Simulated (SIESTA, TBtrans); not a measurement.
# Transport through 9 layers of MgO(001) between ordered FeCo, Co at both faces (100) leads (relaxed at zero bias, lead layers held), part 3 of 3

Which level of theory is enough for the transmission of 9 layers of MgO(001) between ordered FeCo, Co at both faces (100) leads (relaxed at zero bias, lead layers held)? The current runs along the third cell vector; the first and last atoms are layers of the leads.

SIESTA 5.4.2 and TBtrans 5.4.2; PBE, numerical atomic orbitals (DZP), PseudoDojo norm-conserving files converted to PSML; other levels are named step by step (the session's first sound run).

So far, conductance (G₀): step 5 (transmission at zero bias, case PBE, DZP, periodic) 3.7e-7.

## Step 6: The junction at zero bias, case basis SZP

This step: PBE, numerical atomic orbitals (SZP), PseudoDojo norm-conserving files converted to PSML; periodic run of the junction (SIESTA 5.4.2).

Changed here: basis SZP. A smaller basis is cheaper as a rule and a larger one more complete; the conductance shows what that is worth. The electrode was run again at this level first.

DEV.fdf reads:

```
SystemLabel DEV
NumberOfAtoms 35
NumberOfSpecies 4
%block ChemicalSpeciesLabel
  1 26 Fe
  2 27 Co
  3 8 O
  4 12 Mg
%endblock ChemicalSpeciesLabel
LatticeConstant 1.0 Ang
%block LatticeVectors
  2.857000 0.000000 0.000000
  0.000000 2.857000 0.000000
  0.000000 0.000000 44.296000
%endblock LatticeVectors
AtomicCoordinatesFormat Ang
%block AtomicCoordinatesAndAtomicSpecies
  0.000000 0.000000 0.714250 1
  1.428500 1.428500 2.142750 2
  0.000000 0.000000 3.571250 1
  1.428500 1.428500 4.999750 2
  0.000000 0.000000 6.428250 1
  1.428500 1.428500 7.856750 2
  -0.000000 -0.000000 9.299799 1
  1.428500 1.428500 10.573073 2
  1.428500 1.428500 12.732969 3
  -0.000000 -0.000000 12.679988 4
  -0.000000 -0.000000 14.880364 3
  1.428500 1.428500 14.890484 4
  1.428500 1.428500 17.068395 3
  0.000000 0.000000 17.073104 4
  0.000000 0.000000 19.256236 3
  1.428500 1.428500 19.262755 4
  1.428500 1.428500 21.443839 3
  0.000000 0.000000 21.451361 4
  -0.000000 -0.000000 23.628298 3
  1.428500 1.428500 23.637003 4
  1.428500 1.428500 25.805291 3
  -0.000000 0.000000 25.817793 4
  -0.000000 -0.000000 27.984281 3
  1.428500 1.428500 27.983247 4
  1.428500 1.428500 30.149522 3
  -0.000000 -0.000000 30.219089 4
  1.428500 1.428500 32.319184 2
  -0.000000 -0.000000 33.587185 1
  1.428500 1.428500 35.060480 2
  0.000000 0.000000 36.439250 1
  1.428500 1.428500 37.867750 2
  0.000000 0.000000 39.296250 1
  1.428500 1.428500 40.724750 2
  0.000000 0.000000 42.153250 1
  1.428500 1.428500 43.581750 2
%endblock AtomicCoordinatesAndAtomicSpecies
%block DM.InitSpin
  1 2.60
  2 1.80
  3 2.60
  4 1.80
  5 2.60
  6 1.80
  7 2.60
  8 1.80
  27 1.80
  28 2.60
  29 1.80
  30 2.60
  31 1.80
  32 2.60
  33 1.80
  34 2.60
  35 1.80
%endblock DM.InitSpin
XC.Functional GGA
XC.Authors PBE
PAO.BasisSize SZP
PAO.EnergyShift 0.01 Ry
PAO.SplitNorm 0.15
Mesh.Cutoff 300 Ry
ElectronicTemperature 300 K
Spin polarized
MaxSCFIterations 200
SCF.MustConverge true
SCF.DM.Tolerance 0.0001
SCF.H.Tolerance 0.001 eV
SCF.Mixer.Method Pulay
SCF.Mixer.Weight 0.05
SCF.Mixer.History 10
WriteMullikenPop 1
%block kgrid.MonkhorstPack
  10 0 0 0.0
  0 10 0 0.0
  0 0 2 0.0
%endblock kgrid.MonkhorstPack
%block TS.Elecs
  Left
  Right
%endblock TS.Elecs
%block TS.Elec.Left
  HS ELEC.TSHS
  DM-init bulk
  chemical-potential Left
  semi-inf-direction -A3
  electrode-position 1
  bulk true
  Eta 0.0001 eV
  Out-of-core false
  tbt.Out-of-core false
%endblock TS.Elec.Left
%block TS.Elec.Right
  HS ELEC.TSHS
  DM-init bulk
  chemical-potential Right
  semi-inf-direction +A3
  electrode-position end -1
  bulk true
  Eta 0.0001 eV
  Out-of-core false
  tbt.Out-of-core false
%endblock TS.Elec.Right
%block TS.ChemPots
  Left
  Right
%endblock TS.ChemPots
%block TS.ChemPot.Left
  mu V/2
  contour.eq
    begin
      C-Left
      T-Left
    end
%endblock TS.ChemPot.Left
%block TS.Contour.C-Left
  part circle
  from -120.0 eV + V/2 to -10 kT + V/2
  points 40
  method g-legendre
%endblock TS.Contour.C-Left
%block TS.Contour.T-Left
  part tail
  from prev to inf
  points 10
  method g-fermi
%endblock TS.Contour.T-Left
%block TS.ChemPot.Right
  mu -V/2
  contour.eq
    begin
      C-Right
      T-Right
    end
%endblock TS.ChemPot.Right
%block TS.Contour.C-Right
  part circle
  from -120.0 eV - V/2 to -10 kT - V/2
  points 40
  method g-legendre
%endblock TS.Contour.C-Right
%block TS.Contour.T-Right
  part tail
  from prev to inf
  points 10
  method g-fermi
%endblock TS.Contour.T-Right
TS.Elecs.Neglect.Principal true
TS.Contours.Eq.Pole 2.5 eV
%block TS.Contours.nEq
  neq
%endblock TS.Contours.nEq
%block TS.Contour.nEq.neq
  part line
  from -|V|/2 - 5 kT to |V|/2 + 5 kT
  delta 0.02 eV
  method mid-rule
%endblock TS.Contour.nEq.neq
Diag.ParallelOverK true
SaveElectrostaticPotential true
DM.UseSaveDM true
SolutionMethod diagon
TS.HS.Save true
```

Run with:

```bash
$ OMP_NUM_THREADS=1 mpirun -n 4 siesta DEV.fdf > szp.scf0.out
```

Log:

```text
[...]
initatomlists: Number of atoms, orbitals, and projectors:     35   374   495
siesta: k-grid: Number of k-points = 116
Attempting to read DM from file... Failed...
InitMesh: MESH = 30 x 30 x 480 = 432000
[...]
iscf     Eharris(eV)        E_KS(eV)     FreeEng(eV)     dDmax    Ef(eV) dHmax(eV)
[...]
scf:   36   -83343.475907   -83343.475908   -83343.490706  0.000017 -3.509508  0.001294
   scf:   37   -83343.475914   -83343.475911   -83343.490706  0.000017 -3.509531  0.001826
   scf:   38   -83343.475905   -83343.475908   -83343.490706  0.000024 -3.509475  0.001180
   scf:   39   -83343.475907   -83343.475908   -83343.490707  0.000009 -3.509448  0.000858
[...]
SCF Convergence by DM+H criterion
max |DM_out - DM_in|         :     0.0000091771
max |H_out - H_in|      (eV) :     0.0008580831
SCF cycle converged after 39 iterations
siesta:         Total =  -83343.475908
siesta:         Fermi =      -3.509448
Job completed
```

Run time: 8.2 min. Hardware: 4 MPI ranks of Arm Neoverse V2, shared host; peak memory 1.2 GiB.

Numbers from this step:

- free energy: -83343.4907 eV
- Fermi energy: -3.509 eV
- orbitals: 374

Mulliken moment by element, in μB:

| element | atoms | mean | spread (r.m.s.) | least | largest |
| --- | --- | --- | --- | --- | --- |
| Fe | 8 | 2.90 | 0.06 | 2.80 | 2.94 |
| Co | 9 | 1.74 | 0.03 | 1.69 | 1.77 |
| O | 9 | 0.00 | 0.01 | 0.00 | 0.02 |
| Mg | 9 | -0.01 | 0.02 | -0.05 | 0.00 |

The atoms farthest from the mean of their element:

```
atom        x, y, z (Å)  Mulliken moment (μB)
 Fe7   0.00, 0.00, 9.30                  2.80
Fe28  0.00, 0.00, 33.59                  2.81
 Co6   1.43, 1.43, 7.86                  1.69
Co29  1.43, 1.43, 35.06                  1.69
Mg10  0.00, 0.00, 12.68                 -0.05
Mg26  0.00, 0.00, 30.22                 -0.05
Fe32  0.00, 0.00, 39.30                  2.94
 Fe3   0.00, 0.00, 3.57                  2.94
```

The largest force on an atom between the electrode layers is 0.48 eV/Å.

## Step 7: T(E) at 0 V, case basis SZP

This step: PBE, numerical atomic orbitals (SZP), PseudoDojo norm-conserving files converted to PSML; Hamiltonian of the periodic cell between leads' self-energies (TBtrans 5.4.2).

TBT.fdf reads:

```
TS.Voltage 0 eV
TBT.HS DEV.TSHS
%block TBT.k
  18 0 0 0.0
  0 18 0 0.0
  0 0 1 0.0
%endblock TBT.k
%block TBT.Contour.line
  from -1.02 eV to 1.02 eV
  delta 0.04 eV
  method mid-rule
%endblock TBT.Contour.line
TBT.T.Bulk true
TBT.DOS.Gf true
TBT.T.Eig 0
TBT.Elecs.Eta 0.0001 eV
%include DEV.fdf
```

Run with:

```bash
$ OMP_NUM_THREADS=1 mpirun -n 4 tbtrans TBT.fdf > szp.tbt0.out
```

Log:

```text
[set-up: chosen lines alone; mixer, timer, moment and ruler lines and repeats of a warning are left out throughout]
                           *  WELCOME TO TBtrans  *
reinit: Reading from file TBT.fdf
reinit: System Label: DEV
tbt: Number of transport k-points = 164
tbt: Electronic temperature (reference)             =  300.0000 K
tbt: No applied bias
tbt:           >> Electrodes <<
tbt: >> Left
tbt:   Chemical shift                               =    0.000000 eV
tbt:   Electronic temperature                       =  300.000000 K
[...]
Left principal cell is perfect!
 Right principal cell is perfect!
Region (23): [A]-device
  [ 7 -- 29 ]
  [ 1 -- 6 ]
  [ 30 -- 35 ]
  [ 26 -- 29 ]
Region (4): [TRI] device region
tbt: [memory] sum of electrode and sparse: 8.428 MB
tbt: Estimated file size of DEV.TBT_UP.nc: 12.040 MB
[...]
Currents (ensure entire Fermi function window):
Left -> Right, V [V] / I [A]:  0.00000     V /  0.00000     A
Left -> Right, V [V] / P [W]:  0.00000     V /  0.00000     W
[...]
tbt: Estimated file size of DEV.TBT_DN.nc: 12.040 MB
[...]
Currents (ensure entire Fermi function window):
Left -> Right, V [V] / I [A]:  0.00000     V /  0.00000     A
Left -> Right, V [V] / P [W]:  0.00000     V /  0.00000     W
```

Run time: 3.1 min. Hardware: 4 MPI ranks; peak memory 0.29 GiB.

This step gave:

| Item | Value |
| --- | --- |
| transmission of spin up | 3.22e-6 |
| transmission of spin down | 3.25e-9 |
| open channels, spin up | 1.219 |
| open channels, spin down | 0.6681 |
| conductance | 1.61e-6 G₀ |
| conductance per area | 1.53e9 S/m² |
| thermopower | -9.072 μV/K |

Each spin. Table of transmission by energy, zero at the Fermi level:

```csv
energy (eV),up,down
-1.000,2.0e-7,2.1e-6
-0.960,1.6e-6,2.7e-6
-0.880,1.3e-6,2.6e-7
-0.840,1.2e-6,2.1e-7
-0.800,1.1e-6,1.3e-7
-0.760,2.2e-6,6.2e-8
-0.720,1.1e-6,3.4e-8
-0.680,1.1e-6,2.2e-7
-0.640,1.1e-6,3.9e-9
-0.560,1.3e-6,1.7e-9
-0.520,1.4e-6,1.5e-8
-0.440,1.6e-6,6.0e-9
-0.400,1.7e-6,5.1e-9
-0.360,1.8e-6,8.8e-10
-0.280,2.1e-6,2.1e-9
-0.240,2.3e-6,2.4e-9
-0.200,2.4e-6,2.6e-9
-0.120,2.7e-6,2.3e-9
-0.080,2.9e-6,2.1e-9
-0.040,3.1e-6,2.4e-9
0.000,3.2e-6,3.2e-9
0.040,3.4e-6,3.4e-9
0.080,3.5e-6,4.0e-9
0.120,3.7e-6,4.5e-9
0.200,4.0e-6,5.6e-9
0.240,4.2e-6,6.2e-9
0.280,4.4e-6,7.0e-9
0.360,4.8e-6,1.1e-8
0.400,5.0e-6,9.6e-9
0.440,5.2e-6,9.1e-9
0.520,5.7e-6,1.5e-8
0.560,6.0e-6,2.4e-8
0.640,6.6e-6,3.8e-8
0.680,7.0e-6,6.8e-8
0.720,7.4e-6,1.9e-8
0.800,8.4e-6,3.3e-8
0.840,8.9e-6,3.4e-8
0.880,9.6e-6,2.1e-7
0.960,1.1e-5,4.2e-8
1.000,1.2e-5,8.7e-8
```

The conductance is 1.6e-6 G0, 4.4 times that of the case PBE, DZP, periodic. The thermopower is negative, since T(E) rises through the Fermi level. Per area that is a resistance of 653 Ω µm².

## Step 8: The ladder of levels

This step: transmission of one junction over levels of basis, functional and code, with cost (SIESTA post-processed).

The levels are set side by side. They share one geometry, unless a row names other leads, so they differ by the settings that each row names.

Times from shared hosts. Ladder, by row:

```csv
level,program,"T at E_F, sum over listed spins",conductance (G0),r.m.s. of T(E) from the first row,"core-minutes, all zero-bias steps"
"PBE, DZP, periodic",TBtrans,7.26e-7,3.70e-7,0,113.4
basis SZP,TBtrans,3.23e-6,1.61e-6,3.40e-6,47.35
```

1e-10 stands for smaller values and for energies where a level's lead has no channel. Transmission against energy, zero at the Fermi level:

```csv
energy (eV),"PBE, DZP, periodic",basis SZP
-1.000,6.7e-8,2.3e-6
-0.960,5.9e-8,4.3e-6
-0.880,1.1e-7,1.5e-6
-0.840,2.0e-7,1.4e-6
-0.800,2.1e-7,1.3e-6
-0.720,2.5e-7,1.2e-6
-0.680,2.6e-7,1.4e-6
-0.640,2.6e-7,1.1e-6
-0.560,2.8e-7,1.3e-6
-0.520,3.0e-7,1.4e-6
-0.440,3.4e-7,1.6e-6
-0.400,3.6e-7,1.7e-6
-0.360,3.8e-7,1.8e-6
-0.280,4.4e-7,2.1e-6
-0.240,4.7e-7,2.3e-6
-0.200,5.0e-7,2.4e-6
-0.120,5.8e-7,2.7e-6
-0.080,6.3e-7,2.9e-6
-0.040,6.7e-7,3.1e-6
0.000,7.3e-7,3.2e-6
0.040,8.3e-7,3.4e-6
0.080,8.5e-7,3.5e-6
0.120,9.1e-7,3.7e-6
0.200,1.1e-6,4.0e-6
0.240,1.2e-6,4.2e-6
0.280,1.3e-6,4.4e-6
0.360,1.5e-6,4.8e-6
0.400,1.6e-6,5.0e-6
0.440,1.7e-6,5.2e-6
0.520,2.0e-6,5.7e-6
0.560,2.2e-6,6.0e-6
0.640,2.6e-6,6.7e-6
0.680,2.7e-6,7.1e-6
0.720,2.9e-6,7.4e-6
0.800,3.3e-6,8.4e-6
0.840,3.4e-6,9.0e-6
0.880,3.5e-6,9.8e-6
0.960,3.8e-6,1.1e-5
1.000,3.9e-6,1.2e-5
```

## Step 9: Results

| Property | Result |
| --- | --- |
| conductance, PBE, DZP, periodic | 3.7e-7 G₀ |
| conductance, basis SZP | 1.6e-6 G₀ |
| largest force component left on a free atom in the relaxation shown, at its settings | 0.0913 eV/Å |

**Reading.** The conductance is 3.7e-7 G0 by PBE, DZP, periodic and spans 3.7e-7 (PBE, DZP, periodic) to 1.6e-6 G0 (basis SZP) over the 2 levels of the ladder counted here; side tests aren't counted. So the choice decides the result. In the case PBE, DZP, periodic the junction passes 3.9e-5 % of what the lead's channels allow, which is tunnelling. Its spin polarisation (up − down)/(up + down) at the Fermi level is 100 %, and it runs from 89 to 100 % within 0.08 eV. Among rungs that give a conductance the cost spans 47 to 113 core-minutes on shared hosts, where costs within about 30 % count as alike and the number of cycles enters too; no other level comes within 10 % of the conductance by PBE, DZP, periodic. The transverse mesh and the energy step were not refined, so the conductance is not shown to be converged. The barrier is strained to the lead's lattice, with one termination and registry; semilocal functionals give it too small a gap. Of the session's 8 records, 1 is not shown: repeated electrode runs and relaxations, cycles of the same form as earlier ones, some side tests of settings, or summaries that rest on unsound runs.

[Logs are printed without paths, hosts, clocks, repeated set-up lines and the standing remarks that a program may print on its own settings, such as how far it seeks lower states.]

[Hosts, paths, dates, database ids (printed as entryN), source tags and the programs' standing remarks are cut or masked in the printed files.]

[The hand estimate by Mott's formula is printed only where it lies within 25 % of the full integral.]
